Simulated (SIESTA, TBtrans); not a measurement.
## Transport through 13 atomic layers of ZnSe(001), Se-terminated, between Pd(100) leads (relaxed at zero bias, lead layers held)

Which level of theory is enough for the transmission of 13 atomic layers of ZnSe(001), Se-terminated, between Pd(100) leads (relaxed at zero bias, lead layers held)? The current runs along the third cell vector; the first and last atoms are layers of the leads.

Main program and level: SIESTA 5.4.2 and TBtrans 5.4.2; PBE, numerical atomic orbitals (DZP), PseudoDojo norm-conserving files converted to PSML; other levels are named step by step, in the first sound run; inputs show where later runs differ.

In doubt: a PseudoDojo file used here is known to give poor structures and forces, which bears on pressures, cells, forces and phonons.

**1. Starting point**

The cell holds 39 atoms: 26 Pd, 7 Se and 6 Zn. Its edges and angles: a = 3.940 Å, b = 3.940 Å, c = 44.918 Å, α = 90.0°, β = 90.0°, γ = 90.0°. Regions: left electrode layer, 8 atoms (8 Pd); scattering region, 23 atoms (10 Pd, 7 Se and 6 Zn); right electrode layer, 8 atoms (8 Pd). The structure's axis is c.

**2. Relaxation with the leads held**

The cell was put together by a script, and a conductance hangs on how the channel binds, so the channel relaxes first, in a cell of fixed length. The input lists the atoms that are held; the electrode layers are among them, since they must match the electrode run.

Input file RELAX.fdf:

```
SystemLabel RELAX
NumberOfAtoms 39
NumberOfSpecies 3
%block ChemicalSpeciesLabel
  1 46 Pd
  2 34 Se
  3 30 Zn
%endblock ChemicalSpeciesLabel
LatticeConstant 1.0 Ang
%block LatticeVectors
  3.940000 0.000000 0.000000
  0.000000 3.940000 0.000000
  0.000000 0.000000 44.918038
%endblock LatticeVectors
AtomicCoordinatesFormat Ang
%block AtomicCoordinatesAndAtomicSpecies
  0.000000 0.000000 0.985000 1
  1.970000 1.970000 0.985000 1
  1.970000 0.000000 2.955000 1
  0.000000 1.970000 2.955000 1
  0.000000 0.000000 4.925000 1
  1.970000 1.970000 4.925000 1
  1.970000 0.000000 6.895000 1
  0.000000 1.970000 6.895000 1
  0.000000 0.000000 8.865000 1
  1.970000 1.970000 8.865000 1
  1.970000 0.000000 10.835000 1
  0.000000 1.970000 10.835000 1
  0.000000 0.000000 12.637221 2
  1.970000 0.000000 14.110021 3
  1.970000 1.970000 15.582820 2
  0.000000 1.970000 17.055620 3
  0.000000 0.000000 18.528420 2
  1.970000 0.000000 20.001219 3
  1.970000 1.970000 21.474019 2
  0.000000 1.970000 22.946819 3
  0.000000 0.000000 24.419618 2
  1.970000 0.000000 25.892418 3
  1.970000 1.970000 27.365218 2
  0.000000 1.970000 28.838017 3
  0.000000 0.000000 30.310817 2
  1.970000 0.000000 32.113038 1
  0.000000 1.970000 32.113038 1
  0.000000 0.000000 34.083038 1
  1.970000 1.970000 34.083038 1
  1.970000 0.000000 36.053038 1
  0.000000 1.970000 36.053038 1
  0.000000 0.000000 38.023038 1
  1.970000 1.970000 38.023038 1
  1.970000 0.000000 39.993038 1
  0.000000 1.970000 39.993038 1
  0.000000 0.000000 41.963038 1
  1.970000 1.970000 41.963038 1
  1.970000 0.000000 43.933038 1
  0.000000 1.970000 43.933038 1
%endblock AtomicCoordinatesAndAtomicSpecies
XC.Functional GGA
XC.Authors PBE
PAO.BasisSize DZP
PAO.EnergyShift 0.01 Ry
PAO.SplitNorm 0.15
Mesh.Cutoff 200 Ry
ElectronicTemperature 1200 K
Spin non-polarized
MaxSCFIterations 100
SCF.MustConverge false
SCF.DM.Tolerance 0.001
SCF.H.Tolerance 0.01 eV
SCF.Mixer.Method Pulay
SCF.Mixer.Weight 0.1
SCF.Mixer.History 8
WriteMullikenPop 1
%block kgrid.MonkhorstPack
  4 0 0 0.0
  0 4 0 0.0
  0 0 1 0.0
%endblock kgrid.MonkhorstPack
Diag.ParallelOverK true
MD.TypeOfRun Broyden
MD.Steps 14
MD.MaxForceTol 0.1 eV/Ang
MD.MaxDispl 0.15 Ang
Geometry.Must.Converge false
WriteForces true
WriteMDXmol true
%block Geometry.Constraints
  atom [1 -- 8]
  atom [32 -- 39]
%endblock Geometry.Constraints
```

The run is started by

```bash
$ OMP_NUM_THREADS=1 mpirun -n 4 siesta RELAX.fdf > relax.out
```

Output:

```text
[set-up: chosen lines alone; mixer, timer, moment and ruler lines and repeats of a warning are left out throughout]
                           *  WELCOME TO SIESTA  *
reinit: Reading from file RELAX.fdf
reinit: System Label: RELAX
Semicore shell(s) with  8 electrons included in the valence for Pd
Semicore shell(s) with 10 electrons included in the valence for Se
Semicore shell(s) with  8 electrons included in the valence for Zn
%block PAO.Basis                 # Define Basis set
# WARNING: This information might be incomplete!
Pd                    5                    # Species label, number of l-shells
 n=4   0   1                         # n, l, Nzeta
   2.568
   1.000
 n=5   0   2                         # n, l, Nzeta
   7.504      5.540
   1.000      1.000
 n=4   1   1                         # n, l, Nzeta
   2.914
   1.000
 n=5   1   1                         # n, l, Nzeta
   7.504
   1.000
 n=4   2   2                         # n, l, Nzeta
   4.908      3.224
   1.000      1.000
Se                    4                    # Species label, number of l-shells
 n=4   0   2                         # n, l, Nzeta
   4.566      3.195
   1.000      1.000
 n=4   1   2                         # n, l, Nzeta
   5.831      4.139
   1.000      1.000
 n=3   2   1                         # n, l, Nzeta
   2.360
   1.000
 n=4   2   1                         # n, l, Nzeta
   5.831
   1.000
Zn                    5                    # Species label, number of l-shells
 n=3   0   1                         # n, l, Nzeta
   2.063
   1.000
 n=4   0   2                         # n, l, Nzeta
   5.524      3.917
   1.000      1.000
 n=3   1   1                         # n, l, Nzeta
   2.281
   1.000
 n=4   1   1                         # n, l, Nzeta
   5.524
   1.000
 n=3   2   2                         # n, l, Nzeta
   3.525      2.132
   1.000      1.000
%endblock PAO.Basis
siesta: System type = bulk
initatomlists: Number of atoms, orbitals, and projectors:     39   734   702
redata: Spin configuration                          = none
redata: Mesh Cutoff                                 =   200.0000 Ry
redata: Max. number of SCF Iter                     =      100
Total number of electrons:   700.000000
siesta: k-grid: Number of k-points = 11
  [ 1 -- 8 ]
  [ 32 -- 39 ]
                        Begin Broyden opt. move =      0
Attempting to read DM from file... Failed...
InitMesh: MESH = 36 x 36 x 384 = 497664
InitMesh: Mesh cutoff (required, used) =   200.000   201.987 Ry
[...]
iscf     Eharris(eV)        E_KS(eV)     FreeEng(eV)     dDmax    Ef(eV) dHmax(eV)
   scf:    1   -61805.579110  -122683.882406  -122685.934174  1.335963 -1.167683**********
   scf:    2  6756815.376680  1994221.476290  1994221.215387483.729354 26.276259**********
   scf:    3  -442197.274576     9591.044471     9590.367789477.647753  4.289859**********
   scf:    4    49309.700361   -34146.218245   -34147.413055 53.349689  0.201732**********
   scf:    5  -173765.049479  -116946.090404  -116947.466463  1.079287 -1.170981**********
   scf:    6  -132189.483608  -150070.053786  -150071.100631  4.399439 -3.416205382.406280
   scf:    7  -144976.570697  -149709.258868  -149710.273015  0.544402 -3.540314404.996713
   scf:    8  -144665.916235  -148441.944857  -148443.027766  0.628791 -4.197134508.789454
   scf:    9  -151032.156425  -149825.832504  -149827.112134  0.235057 -4.221076432.255414
   scf:   10  -152468.952916  -151335.862273  -151337.230075  0.374997 -4.281889328.510129
   scf:   11  -153456.230387  -152761.466714  -152763.040946  0.313403 -4.304433131.173461
   scf:   12  -153052.495637  -152956.379473  -152958.016846  0.077007 -4.262326 72.122060
[... 106 or more further cycles, with the geometry moves between them ...]
   scf:    8  -153037.513912  -153037.437315  -153039.082171  0.004335 -4.020943  2.290117
   scf:    9  -153037.554993  -153037.504570  -153039.148512  0.002751 -4.027847  1.974695
   scf:   10  -153037.550175  -153037.528610  -153039.172157  0.001351 -4.031771  1.690952
   scf:   11  -153037.564123  -153037.586341  -153039.228823  0.005069 -4.047950  0.503284
   scf:   12  -153037.592560  -153037.593351  -153039.236062  0.001088 -4.047502  0.069508
   scf:   13  -153037.592374  -153037.593080  -153039.236096  0.000678 -4.048182  0.080133
   scf:   14  -153037.592990  -153037.593083  -153039.236120  0.000234 -4.048297  0.064998
   scf:   15  -153037.593106  -153037.593125  -153039.236195  0.000148 -4.048423  0.045930
   scf:   16  -153037.593129  -153037.593136  -153039.236209  0.000094 -4.048420  0.041075
   scf:   17  -153037.591660  -153037.592672  -153039.235730  0.000198 -4.048375  0.155058
   scf:   18  -153037.593085  -153037.593139  -153039.236236  0.000223 -4.048572  0.013885
   scf:   19  -153037.593132  -153037.593139  -153039.236242  0.000048 -4.048613  0.005650
SCF Convergence by DM+H criterion
max |DM_out - DM_in|         :     0.0000475767
max |H_out - H_in|      (eV) :     0.0056501882
SCF cycle converged after 19 iterations
[...]
siesta: E_KS(eV) =          -153037.5931
[...]
Max    0.075585    constrained
[...]
outcoor: Relaxed atomic coordinates (Ang):
[...]
siesta: Final energy (eV):
siesta:  Band Struct. =  -24206.302846
siesta:       Kinetic =   62249.692272
siesta:       Hartree =  140168.522330
siesta:         Edftu =       0.000000
siesta:       Eso     =       0.000000
siesta:    Ext. field =       0.000000
siesta:         Exch. =  -21975.696714
siesta:         Corr. =   -1277.750314
siesta:     Bulk bias =       0.000000
siesta:   Exch.-corr. =  -23253.447029
siesta:  Ion-electron = -347032.628940
siesta:       Ion-ion =   14830.268229
siesta:       Ekinion =       0.000000
siesta: D3 dispersion =       0.000000
siesta:         Total = -153037.593139
siesta:         Fermi =      -4.048613
[...]
WARNING: BASIS_ENTHALPY and BASIS_HARRIS_ENTHALPY files are deprecated. They will be removed in future releases.
[...]
Job completed
Job completed
```

Elapsed: 14 min, on 4 MPI ranks of Arm Neoverse V1, shared host; peak memory 1.4 GiB.

Step by step:

```
step  energy less that of the first step (eV)
   1                                   0.0000
   2                                  -0.0364
   3                                  -0.1355
   4                                  -0.1337
```

The atoms that moved most (Å):

```
atom     dx     dy      dz  length
Pd11  0.000  0.000  -0.083   0.083
Pd27  0.000  0.000   0.083   0.083
Pd12  0.000  0.000   0.080   0.080
Pd26  0.000  0.000  -0.080   0.080
Pd10  0.000  0.000  -0.040   0.040
Pd29  0.000  0.000   0.040   0.040
Se13  0.000  0.000  -0.036   0.036
Se25  0.000  0.000   0.035   0.035
```

Final coordinates:

```xyz
39
Lattice="3.9400 0.0000 0.0000 0.0000 3.9400 0.0000 0.0000 0.0000 44.9180" Properties=species:S:1:pos:R:3 pbc="T T T"
Pd    0.0000    0.0000    0.9850
Pd    1.9700    1.9700    0.9850
Pd    1.9700    0.0000    2.9550
Pd    0.0000    1.9700    2.9550
Pd    0.0000    0.0000    4.9250
Pd    1.9700    1.9700    4.9250
Pd    1.9700    0.0000    6.8950
Pd    0.0000    1.9700    6.8950
Pd    0.0000    0.0000    8.8865
Pd    1.9700    1.9700    8.8249
Pd    1.9700    0.0000   10.7523
Pd    0.0000    1.9700   10.9154
Se    0.0000    0.0000   12.6013
Zn    1.9700    0.0000   14.1202
Se    1.9700    1.9700   15.5922
Zn    0.0000    1.9700   17.0624
Se    0.0000    0.0000   18.5310
Zn    1.9700    0.0000   20.0027
Se    1.9700    1.9700   21.4745
Zn    0.0000    1.9700   22.9468
Se    0.0000    0.0000   24.4168
Zn    1.9700    0.0000   25.8863
Se    1.9700    1.9700   27.3561
Zn    0.0000    1.9700   28.8273
Se    0.0000    0.0000   30.3458
Pd    1.9700    0.0000   32.0329
Pd    0.0000    1.9700   32.1957
Pd    0.0000    0.0000   34.0606
Pd    1.9700    1.9700   34.1230
Pd    1.9700    0.0000   36.0570
Pd    0.0000    1.9700   36.0504
Pd    0.0000    0.0000   38.0230
Pd    1.9700    1.9700   38.0230
Pd    1.9700    0.0000   39.9930
Pd    0.0000    1.9700   39.9930
Pd    0.0000    0.0000   41.9630
Pd    1.9700    1.9700   41.9630
Pd    1.9700    0.0000   43.9330
Pd    0.0000    1.9700   43.9330
```

Numbers from this step:

```yaml
free_energy: -153039.2362 eV
fermi_energy: -4.049 eV
orbitals: 734
largest_force_component_on_a_free_atom: 0.07558 eV/Å
geometry_steps: 5
```

The path lists 4 of the run's 5 geometries; the energy of the last one is missing from the table. From the first geometry to the last the energy changes by -0.144 eV.

**3. Bulk run of the lead**

This step: PBE, numerical atomic orbitals (DZP), PseudoDojo norm-conserving files converted to PSML; periodic bulk run (SIESTA 5.4.2).

System of this step: principal layer of the lead. The cell holds 8 atoms: 8 Pd. Its edges and angles: a = 3.940 Å, b = 3.940 Å, c = 7.880 Å, α = 90.0°, β = 90.0°, γ = 90.0°. The structure's axis is c.

The half-infinite leads enter through self-energies, which come from the Hamiltonian of one bulk principal layer. This run also gives the lead's Fermi level, to which the junction is matched.

Input file ELEC.fdf:

```
SystemLabel ELEC
NumberOfAtoms 8
NumberOfSpecies 3
%block ChemicalSpeciesLabel
  1 46 Pd
  2 34 Se
  3 30 Zn
%endblock ChemicalSpeciesLabel
LatticeConstant 1.0 Ang
%block LatticeVectors
  3.940000 0.000000 0.000000
  0.000000 3.940000 0.000000
  0.000000 0.000000 7.880000
%endblock LatticeVectors
AtomicCoordinatesFormat Ang
%block AtomicCoordinatesAndAtomicSpecies
  0.000000 0.000000 0.985000 1
  1.970000 1.970000 0.985000 1
  1.970000 0.000000 2.955000 1
  0.000000 1.970000 2.955000 1
  0.000000 0.000000 4.925000 1
  1.970000 1.970000 4.925000 1
  1.970000 0.000000 6.895000 1
  0.000000 1.970000 6.895000 1
%endblock AtomicCoordinatesAndAtomicSpecies
XC.Functional GGA
XC.Authors PBE
PAO.BasisSize DZP
PAO.EnergyShift 0.01 Ry
PAO.SplitNorm 0.15
Mesh.Cutoff 300 Ry
ElectronicTemperature 300 K
Spin non-polarized
MaxSCFIterations 200
SCF.MustConverge true
SCF.DM.Tolerance 0.0001
SCF.H.Tolerance 0.001 eV
SCF.Mixer.Method Pulay
SCF.Mixer.Weight 0.05
SCF.Mixer.History 10
WriteMullikenPop 1
%block kgrid.MonkhorstPack
  8 0 0 0.0
  0 8 0 0.0
  0 0 12 0.0
%endblock kgrid.MonkhorstPack
Diag.ParallelOverK true
TS.HS.Save true
TS.DE.Save true
```

The run is started by

```bash
$ OMP_NUM_THREADS=1 mpirun -n 4 siesta ELEC.fdf > periodic.lead.out
```

Output:

```text
[set-up: chosen lines alone; mixer, timer, moment and ruler lines and repeats of a warning are left out throughout]
                           *  WELCOME TO SIESTA  *
reinit: Reading from file ELEC.fdf
reinit: System Label: ELEC
Semicore shell(s) with  8 electrons included in the valence for Pd
Semicore shell(s) with 10 electrons included in the valence for Se
Semicore shell(s) with  8 electrons included in the valence for Zn
%block PAO.Basis                 # Define Basis set
# WARNING: This information might be incomplete!
Pd                    5                    # Species label, number of l-shells
 n=4   0   1                         # n, l, Nzeta
   2.568
   1.000
 n=5   0   2                         # n, l, Nzeta
   7.504      5.540
   1.000      1.000
 n=4   1   1                         # n, l, Nzeta
   2.914
   1.000
 n=5   1   1                         # n, l, Nzeta
   7.504
   1.000
 n=4   2   2                         # n, l, Nzeta
   4.908      3.224
   1.000      1.000
Se                    4                    # Species label, number of l-shells
 n=4   0   2                         # n, l, Nzeta
   4.566      3.195
   1.000      1.000
 n=4   1   2                         # n, l, Nzeta
   5.831      4.139
   1.000      1.000
 n=3   2   1                         # n, l, Nzeta
   2.360
   1.000
 n=4   2   1                         # n, l, Nzeta
   5.831
   1.000
Zn                    5                    # Species label, number of l-shells
 n=3   0   1                         # n, l, Nzeta
   2.063
   1.000
 n=4   0   2                         # n, l, Nzeta
   5.524      3.917
   1.000      1.000
 n=3   1   1                         # n, l, Nzeta
   2.281
   1.000
 n=4   1   1                         # n, l, Nzeta
   5.524
   1.000
 n=3   2   2                         # n, l, Nzeta
   3.525      2.132
   1.000      1.000
%endblock PAO.Basis
siesta: System type = bulk
initatomlists: Number of atoms, orbitals, and projectors:      8   152   144
redata: Spin configuration                          = none
redata: Mesh Cutoff                                 =   300.0000 Ry
redata: Max. number of SCF Iter                     =      200
Total number of electrons:   144.000000
siesta: k-grid: Number of k-points = 424
Attempting to read DM from file... Failed...
InitMesh: MESH = 48 x 48 x 90 = 207360
InitMesh: Mesh cutoff (required, used) =   300.000   360.524 Ry
[...]
iscf     Eharris(eV)        E_KS(eV)     FreeEng(eV)     dDmax    Ef(eV) dHmax(eV)
   scf:    1   -29450.066745   -29485.292289   -29485.331885  0.466571 -4.824968  2.659064
   scf:    2   -29486.029108   -29485.668582   -29485.708199  0.018758 -4.911695  2.321378
   scf:    3   -29487.309479   -29486.851105   -29486.894308  0.125806 -5.512921  0.027051
   scf:    4   -29486.844147   -29486.848242   -29486.892102  0.005801 -5.543916  0.088212
   scf:    5   -29486.850481   -29486.850116   -29486.894755  0.006351 -5.534620  0.002425
   scf:    6   -29486.848281   -29486.849373   -29486.894194  0.002843 -5.549142  0.050518
   scf:    7   -29486.850560   -29486.850156   -29486.894755  0.002949 -5.534422  0.003205
   scf:    8   -29486.850127   -29486.850142   -29486.894756  0.000171 -5.535401  0.000379
mix: Pulay -- inversion failed, > SVD [rank/size] 4 / 7
   scf:    9   -29486.850152   -29486.850147   -29486.894757  0.000037 -5.535517  0.000171
SCF Convergence by DM+H criterion
max |DM_out - DM_in|         :     0.0000367666
max |H_out - H_in|      (eV) :     0.0001705788
SCF cycle converged after 9 iterations
[...]
siesta: E_KS(eV) =           -29486.8501
[...]
Max    0.006461    constrained
[...]
siesta: Final energy (eV):
siesta:  Band Struct. =   -4726.571936
siesta:       Kinetic =    9874.526635
siesta:       Hartree =    5747.681278
siesta:         Edftu =       0.000000
siesta:       Eso     =       0.000000
siesta:    Ext. field =       0.000000
siesta:         Exch. =   -4340.853594
siesta:         Corr. =    -261.008606
siesta:     Bulk bias =       0.000000
siesta:   Exch.-corr. =   -4601.862201
siesta:  Ion-electron =  -22291.705460
siesta:       Ion-ion =  -18215.490399
siesta:       Ekinion =       0.000000
siesta: D3 dispersion =       0.000000
siesta:         Total =  -29486.850147
siesta:         Fermi =      -5.535517
[...]
WARNING: BASIS_ENTHALPY and BASIS_HARRIS_ENTHALPY files are deprecated. They will be removed in future releases.
[...]
Mulliken Atomic Populations:
Atom #   charge [q] valence [e]  Species
     1     0.000000   18.000000  Pd
     2     0.000000   18.000000  Pd
     3     0.000000   18.000000  Pd
     4     0.000000   18.000000  Pd
     5    -0.000000   18.000000  Pd
     6    -0.000000   18.000000  Pd
     7    -0.000000   18.000000  Pd
     8    -0.000000   18.000000  Pd
--------------------
 Total    -0.000000
[...]
Job completed
Job completed
```

Run time: 32 s. Hardware: 4 MPI ranks; peak memory 0.89 GiB.

This step gave:

| Property | Result |
| --- | --- |
| free energy | -29486.8948 eV |
| Fermi energy | -5.536 eV |
| orbitals | 152 |
| largest coupling past the next principal layer | 0 eV |

SIESTA lists orbital radii in bohr. The longest on the lead's atoms, 7.50 bohr, is 3.97 Å, so two such orbitals overlap up to 7.94 Å; the nearest atoms of layers two apart are 10.05 Å apart. The projectors of the pseudopotentials let the Hamiltonian reach a little farther than the overlap.

A principal layer may touch only the next one. The stored Hamiltonian has no element past the next layer.

(Part 1 of 3 ends here.)

[Logs are printed without paths, hosts, clocks, repeated set-up lines and the standing remarks that a program may print on its own settings, such as how far it seeks lower states.]

[Hosts, paths, dates, database ids (printed as entryN), source tags and the programs' standing remarks are cut or masked in the printed files.]

[The hand estimate by Mott's formula is printed only where it lies within 25 % of the full integral.]
